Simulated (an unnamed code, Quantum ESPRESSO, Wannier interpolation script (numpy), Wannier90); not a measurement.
# 1 ML V on Ta(001), 1 substrate layers: intrinsic Hall effects, part 3 of 3

How large a transverse current does the Berry curvature of 1 ML V on Ta(001), 1 substrate layers drive, and how does it follow the filling?

Quantum ESPRESSO and Wannier90; PBE, plane waves, spinors with spin–orbit coupling; Wannier interpolation.

So far. Step 2 (The state with spin–orbit coupling): The run ends ferromagnetic, in the typed pattern.

### 9. Interpolation on dense meshes

Level of this step: Wannier interpolation of PBE plane-wave DFT on spinors with spin-orbit coupling, PseudoDojo norm-conserving fully relativistic potentials; rigid bands, intrinsic parts; majority spin along the axis (Wannier interpolation script (numpy)).

The Berry curvature peaks sharply where spin–orbit coupling splits states near the Fermi energy, so the sum is repeated on finer meshes, and a temperature smooths the occupation step.

A script takes Wannier90's subspace and gauge as they are, with no iterations of its own, and reads the exact spin matrices. Pairs of states closer than 0.02 eV are damped in the spin and orbital sums (the key broadening serves the optics alone). Meshes are rounded to multiples of the Wannier mesh, and the results are averaged over the point group, which imposes its zeros and equalities. The key l_leaves_out drops the listed p shells from the orbital operator. The cell holds 15.5 Å along the normal, vacuum included. Logs give S/cm of that cell; tables and results give the sheet's conductance, and components with a current or field along the normal have no meaning. The axis is that of the majority spin, which the programs print as a positive magnetization.

The input, berry.in:

```
seed = w
model = wannier90
reduce_mesh = true
fermi_energy = 0.47009
temperature = 200
threads = 2
electrons = 10
moments = -0.000 -0.000 -0.369  0.000 0.000 1.981
meshes = 48 48 1  104 104 1  160 160 1
outer_window = -5.19 31.55
frozen_window = -5.19 3.47
l_leaves_out = 2 5  # p shells of the metals
broadening = 0.1
plane = -0.5 -0.5 -0.0  1 0 0  0 1 0
plane_points = 61
node_window = 0.2
node_mesh = 14
```

The run is started by

```
$ python berry.py berry.in
```

Log:

```text
Wannier interpolation of Berry-phase quantities

 bands 160, functions 36, k-points 16 (4 4 1), neighbours 6
 states in the outer window: 134 to 158; frozen: 20 to 22
 subspace: Omega_I = 36.6029 A^2 [...]; least singular value of the projections 8.08e-02; [...]; share on the trial orbitals 0.8865
 total spread 44.4403 A^2
   n      centre (A)                     spread (A^2)
   1   -0.5734   -0.2938    7.7162     1.4032
   2    0.2322   -0.5605    7.6740     1.4004
   3   -0.5563   -0.2627    6.1772     1.6025
   4    0.2491   -0.5711    6.1344     1.6078
   5    0.5987   -0.2521    7.7133     1.4016
   6   -0.6487   -0.0204    6.2775     1.5516
[...]
sums are averaged over 8 operations of the point group (4 with time reversal)
 Fermi level of the model for 10 electrons at 200 K: 0.5288 eV (+59 meV from the typed one)
 model ready after 2 s

 anomalous Hall conductivity at the Fermi level (S/cm)
   mesh            T = 0: yz          zx          xy    |  T: yz          zx          xy       seconds   points summed
   48   48    1          0.0         0.0      -202.4  |         0.0         0.0      -132.8       2.7      2304
  104  104    1          0.0         0.0      -121.6  |         0.0         0.0      -117.8       2.1      1680
  160  160    1          0.0         0.0      -135.5  |         0.0         0.0      -120.8       4.4      3696
 mesh 48 48 1: spin Hall z:xy x:yz y:zx     -61.2      -1.5     -45.2; orbital    1134.1    -202.7     349.3; Nernst   0.000   0.000  -0.611
 mesh 104 104 1: spin Hall z:xy x:yz y:zx     -60.4      -1.7     -43.6; orbital    1132.5    -202.0     353.5; Nernst   0.000   0.000  -0.420
 mesh 160 160 1: spin Hall z:xy x:yz y:zx     -61.3      -1.7     -43.8; orbital    1132.6    -202.1     353.3; Nernst   0.000   0.000  -0.407
 largest part removed by the averaging on the shifted mesh 48 48 1 (noise of model and mesh): ahc 0, shc 4, ohc 11

 at the Fermi level, T = 200 K: states below 10.000, density of states 1.660 /eV a cell
 anomalous Nernst conductivity yz zx xy (A/(m K)):     0.000     0.000    -0.407
 plasma energies xx yy zz (eV):    1.838    1.838    0.000
 spin moment of the model (muB):    0.000    0.000    1.648
 orbital moment about the atoms (muB):   0.0000   0.0000  -0.0583
 spin Hall conductivity ((hbar/e) S/cm); rows current, columns field
   x         0.0        0.0        0.0
             0.0        0.0       -1.7
             0.0       43.8        0.0
   y         0.0        0.0        1.7
             0.0        0.0        0.0
           -43.8        0.0        0.0
   z         0.0      -61.3        0.0
            61.3        0.0        0.0
             0.0        0.0        0.0
 orbital (atom-centred) Hall conductivity ((hbar/e) S/cm); rows current, columns field
   x         0.0        0.0        0.0
             0.0        0.0     -202.1
             0.0     -353.3        0.0
   y         0.0        0.0      202.1
             0.0        0.0        0.0
           353.3        0.0        0.0
   z         0.0     1132.6        0.0
         -1132.6        0.0        0.0
             0.0        0.0        0.0
 Berry curvature dipole D_ab:   0.0000   0.0163   0.0000  -0.0163   0.0000   0.0000   0.0000   0.0000   0.0000

[...]
curvature map on 61 x 61 points: largest |Omega| x y z (A^2)       23.6       25.8      561.8

 touching points of neighbouring bands within 0.2 eV: 0 found (0 s; the search isn't exhaustive)
    k (fractional)              lower band  E-EF (eV)  Chern number

 done after 14 s
```

It took 15 s on 2 threads of Arm Neoverse V2, shared host; peak memory 0.24 GiB; 25 s of CPU time.

Counting electrons on the dense mesh moves the Fermi energy by +59 meV from the typed one; the mesh and smearing of the self-consistent run and the miss of the model all enter. All sums of the script use the moved value.

The model follows the run's bands within 1.5 eV of the Fermi energy to 6.7 meV r.m.s. and 42 meV at worst, inside the 50 and 400 meV that were set as limits.

On the meshes from coarse to fine the Hall conductance at 200 K reads -0.531, -0.471 and -0.483 e²/h. The last step changes it by about 3 %.

On the meshes from coarse to fine the spin Hall component z:xy at 200 K reads -0.245, -0.242 and -0.245 (hbar/e) e²/h. The last step changes it by about 1 %, so at the Fermi energy the sum has settled for this model.

T = 200 K, mesh [160, 160, 1]. Table of anomalous Hall conductivity, xy by shift of the Fermi energy, zero at the neutral filling:

shift of the Fermi energy (eV), anomalous Hall conductivity, xy (e²/h) and a bar from the least value:
```
    -1.50      -0.46 ###########
    -1.40      -1.66 ####
    -1.30      -0.43 ############
    -1.20      -0.03 ##############
    -1.10      -0.51 ###########
    -1.00      -1.67 ####
    -0.90      -2.21 
    -0.80      -1.04 ########
    -0.65       0.69 ###################
    -0.55       0.71 ###################
    -0.45       1.42 ########################
    -0.35       0.66 ###################
    -0.25      -1.23 ######
    -0.15      -1.10 #######
    -0.05      -0.53 ###########
     0.00      -0.48 ###########
     0.05      -0.24 #############
     0.15       0.12 ###############
     0.25       0.93 ####################
     0.35      -0.32 ############
     0.45      -0.92 ########
     0.55       1.62 #########################
     0.65       1.41 ########################
     0.80       1.99 ###########################
     0.90       2.39 ##############################
     1.00       2.08 ############################
     1.10       1.29 #######################
     1.20       0.43 #################
     1.30      -0.43 ############
     1.40       0.78 ####################
     1.50      -0.46 ###########
```

T = 200 K, mesh [160, 160, 1]. The spin Hall conductivity, z:xy by shift of the Fermi energy, zero at the neutral filling:

| shift of the Fermi energy (eV) | spin Hall conductivity, z:xy ((hbar/e) e²/h) |
| --- | --- |
| -1.50 | -0.158 |
| -1.40 | -0.302 |
| -1.35 | 0.07 |
| -1.25 | 0.276 |
| -1.20 | 0.112 |
| -1.10 | 0.111 |
| -1.00 | 0.649 |
| -0.95 | 0.875 |
| -0.85 | 0.99 |
| -0.75 | 0.241 |
| -0.70 | 0.425 |
| -0.60 | 0.118 |
| -0.55 | -0.083 |
| -0.45 | -0.715 |
| -0.35 | -0.253 |
| -0.30 | 0.122 |
| -0.20 | 0.281 |
| -0.10 | 0.209 |
| -0.05 | -0.112 |
| 0.00 | -0.245 |
| 0.05 | -0.241 |
| 0.10 | -0.239 |
| 0.20 | -0.221 |
| 0.30 | -0.174 |
| 0.35 | 0.036 |
| 0.45 | 0.092 |
| 0.55 | -0.19 |
| 0.60 | -0.066 |
| 0.70 | 0.014 |
| 0.75 | 0.542 |
| 0.85 | 0.416 |
| 0.95 | -0.205 |
| 1.00 | 0.671 |
| 1.10 | 0.706 |
| 1.20 | -0.319 |
| 1.25 | -0.596 |
| 1.35 | -0.272 |
| 1.40 | -0.273 |
| 1.50 | -0.314 |

Sign(Ω) log10(1 + |Ω|/Å²), Ω along z of the filled states over k along [1.0, 0.0, 0.0] and k along [0.0, 1.0, 0.0].

Ten even steps from '_' (-0.95) to '@' (1.07), each cell a mean:
```
++++++....::::::::----==++**####**++==--::::....::..::++++++
++==::__..::::::----====++**####**++====--::....::..__::==++
::____..::**----++++==++++++++++++++++++++==--====::..____::
......==@@----++****++==============++**##**++----##::......
....::**::--++**####**++++========++++**##******==::**......
::::..::==++########********++++++++++++**####****==::....::
::::--==++**####**++++******##********++==**####**++==--::::
----====++++****++++******########******++++******++======--
++++++++==++++**********##%%%%%%%%####********++++++++++++++
******++====++******######**++++**%%%%####****++====++******
####**++====++****####%%**++++++++**%%######**++====++**####
####**++====++****####%%**++++++++**%%######**++====++**####
++++++======++******####%%********%%%%####****++====++++++++
----====++++++++++****####%%%%%%%%####******++++++++++==----
::----==******++==++****############****++==++******==----::
::::--==##****##++==++****######******++==++##******++--::::
..::::--++++**####**++************++++++**##****++++--::....
::::::**::--++******++++++++++++++++++++****++==--::**....::
......::**--::==++**++============++++++====--::--@@::......
--____..::==--::--======++++++++++++++====--..::==::..__..--
++++::__........::----==++**####**++==----::........__::++++
++++++....::::::::----==++**####**++==--::::........::++++++
```
Columns: k along [1.0, 0.0, 0.0] from -0.5 to 0.5; rows upwards: k along [0.0, 1.0, 0.0] from -0.5 to 0.5.

### 10. Spin Hall conductivity by postw90

postw90 gives one component by its own formula, as a check of size and sign.

The input, w.win:

```
(the same file with)
berry = true
berry_task = shc
shc_method = qiao
berry_kmesh = 48 48 1
shc_alpha = 1
shc_beta = 2
shc_gamma = 3
kubo_adpt_smr = false
kubo_smr_fixed_en_width = 0.1
fermi_energy_min = -0.5299
fermi_energy_max = 1.4701
fermi_energy_step = 0.1
```

The run is started by

```
$ OMP_NUM_THREADS=1 mpirun -n 2 postw90.x w > shc.out
```

Log:

```text
[excerpt: banners, tables of k-points and intermediate centres left out]
                                    SYSTEM
                                    ------
                              Lattice Vectors (Ang)
                    a_1     3.302560   0.000000   0.000000
                    a_2     0.000000   3.302560   0.000000
                    a_3     0.000000   0.000000  15.489875
                   Unit Cell Volume:     168.94656  (Ang^3)
                        Reciprocal-Space Vectors (Ang^-1)
                    b_1     1.902520   0.000000   0.000000
                    b_2     0.000000   1.902520   0.000000
                    b_3     0.000000   0.000000   0.405632
 *----------------------------------------------------------------------------*
 |   Site       Fractional Coordinate          Cartesian Coordinate (Ang)     |
 +----------------------------------------------------------------------------+
 | ta   1   0.00000   0.00000   0.45191   |    0.00000   0.00000   7.00000    |
 | v    1   0.50000   0.50000   0.54809   |    1.65128   1.65128   8.48988    |
 *----------------------------------------------------------------------------*
 *-------------------------------- POSTW90 -----------------------------------*
 |  Number of Wannier Functions               :                36             |
 |  Number of electrons per state             :                 1             |
 |  Scissor shift applied to conduction bands :             0.000             |
 |  Number of valence bands                   :       not defined             |
 |  Fermi energy     :      21 steps from   -0.530 to    1.470 eV             |
 |  Output verbosity (1=low, 5=high)          :                 1             |
 |  Timing Level (1=low, 5=high)              :                 1             |
[... cut ...]
 +----------------------------------------------------------------------------+
 | Completeness relation is fully satisfied [Eq. (B1), PRB 56, 12847 (1997)]  |
 +----------------------------------------------------------------------------+
 |                  b_k Vectors (Ang^-1) and Weights (Ang^2)                  |
 |                  ----------------------------------------                  |
 |            No.         b_k(x)      b_k(y)      b_k(z)        w_b           |
 |            ---        --------------------------------     --------        |
 +----------------------------------------------------------------------------+
 |                           b_k Directions (Ang^-1)                          |
 |                           -----------------------                          |
 |            No.           x           y           z                         |
 |            ---        --------------------------------                     |
 +----------------------------------------------------------------------------+
 Reading restart information from file w.chk :
 written on   at 23:16:13 ... done
 Reading overlaps from w.mmn in get_AA_R
 Reading spin matrices from w.spn in get_SS_R : Created
 Reading spin matrices from w.spn in get_SHC_R : Created
 Reading overlaps from w.mmn in get_SHC_R
 Properties calculated in module  b e r r y
   * Spin Hall Conductivity
     Qiao's SHC (Phys.Rev.B 98.214402)
     Fermi energy scan
 Calculation started
   k-points       wall      diff
 Interpolation grid: 48 48 1
 Using fixed smearing
       fixed smearing width    0.100 eV
 Output data files related to Spin Hall conductivity:
   * w-shc-fermiscan.dat
 All done: postw90 exiting
```

T = 0 K, mesh [48, 48, 1]. Spin Hall conductivity, z:xy against shift of the Fermi energy, zero at the Fermi energy typed for the model:

```
shift of the Fermi energy (eV)  spin Hall conductivity, z:xy ((hbar/e) e²/h)
                        -1.000                                         0.078
                        -0.900                                         0.373
                        -0.800                                         0.403
                        -0.700                                        -0.026
                        -0.600                                          0.02
                        -0.500                                        -0.151
                        -0.400                                        -0.389
                        -0.300                                        -0.204
                        -0.200                                         0.284
                        -0.100                                         0.106
                         0.000                                        -0.032
                         0.100                                        -0.141
                         0.200                                        -0.186
                         0.300                                        -0.132
                         0.400                                        -0.073
                         0.500                                         0.064
                         0.600                                        -0.046
                         0.700                                         0.022
                         0.800                                         0.127
                         0.900                                         0.457
                         1.000                                         0.176
```

The scan is centred on the Fermi energy typed for the model. At zero temperature and on this coarse mesh it is a rough check: at zero shift it gives -0.032 against -0.245 from the script's dense sum, whose Fermi energy is moved by +59 meV.

### 11. A check by hand

The log gives -120.8 S/cm for a cell 15.49 Å high. A sheet's conductance is that value times the height: -120.8 S/cm × 15.49×10⁻⁸ cm = -1.871×10⁻⁵ S. One quantum is e²/h = 3.874×10⁻⁵ S, so the sheet carries -0.483 e²/h, whatever the vacuum.

### 12. Outcome

```
state                                                     : ferromagnetic
anomalous Hall conductivity at 200 K, σ_xy                : -0.483 e²/h
anomalous Nernst conductivity at 200 K                    : -0.63 nA/K, in doubt
spin Hall conductivity z:xy (spin:current,field) at 200 K : -0.245 (hbar/e) e²/h
Wannier functions                                         : 36, miss along the path 6.7 meV r.m.s. near the Fermi energy
```

In words: At 200 K the intrinsic Hall conductivity of the sheet is -0.483 e²/h. The spin Hall conductivity z:xy is -0.245 (hbar/e) e²/h. Within ±1.0 eV this spin Hall component is largest in size, about 1.1, with the Fermi energy shifted by -0.90 eV, and it changes sign in that range; away from zero shift the mesh wasn't checked. In doubt: the Nernst value (on a common mesh the model from a second program gives -1.48 against -0.63 for one component) and the spin Hall value (on a common mesh the model from a second program gives -0.106 against -0.245 for one component). A shift of the Fermi energy by ±0.1 eV moves the largest component between -0.984 and -0.064 e²/h, so doping, disorder or another functional can change it much. The curvature is concentrated in small spots (up to 562 Å² on the map), which is why the sums need dense meshes. In the results only the spin Hall component with the spin along the moments is given; where spin–orbit splittings are small, it also hangs on the damping of close pairs (0.02 eV here). Only the intrinsic part is computed; wherever there are carriers, scattering adds side-jump and skew parts of either sign. The typed magnetic state was kept; it was not shown to be the lowest, and a real sample may order otherwise. The atoms were not relaxed.

[Logs and program files are shortened in this print: banners, set-up blocks, solver, clock and traceback lines can be left out without a mark of their own.]

[Logs are printed without paths, hosts, clocks, repeated set-up lines and the standing remarks that a program may print on its own settings, such as how far it seeks lower states.]

[Hosts, paths, dates, database ids (printed as entryN), source tags and the programs' standing remarks are cut or masked in the printed files.]

[Where a cell is said to come from a database of computed structures, the database is the Materials Project.]

[Lattice constants of own cells that a recipe calls measured were typed without a cited source.]

[This study's Quantum ESPRESSO runs used version 7.5.]
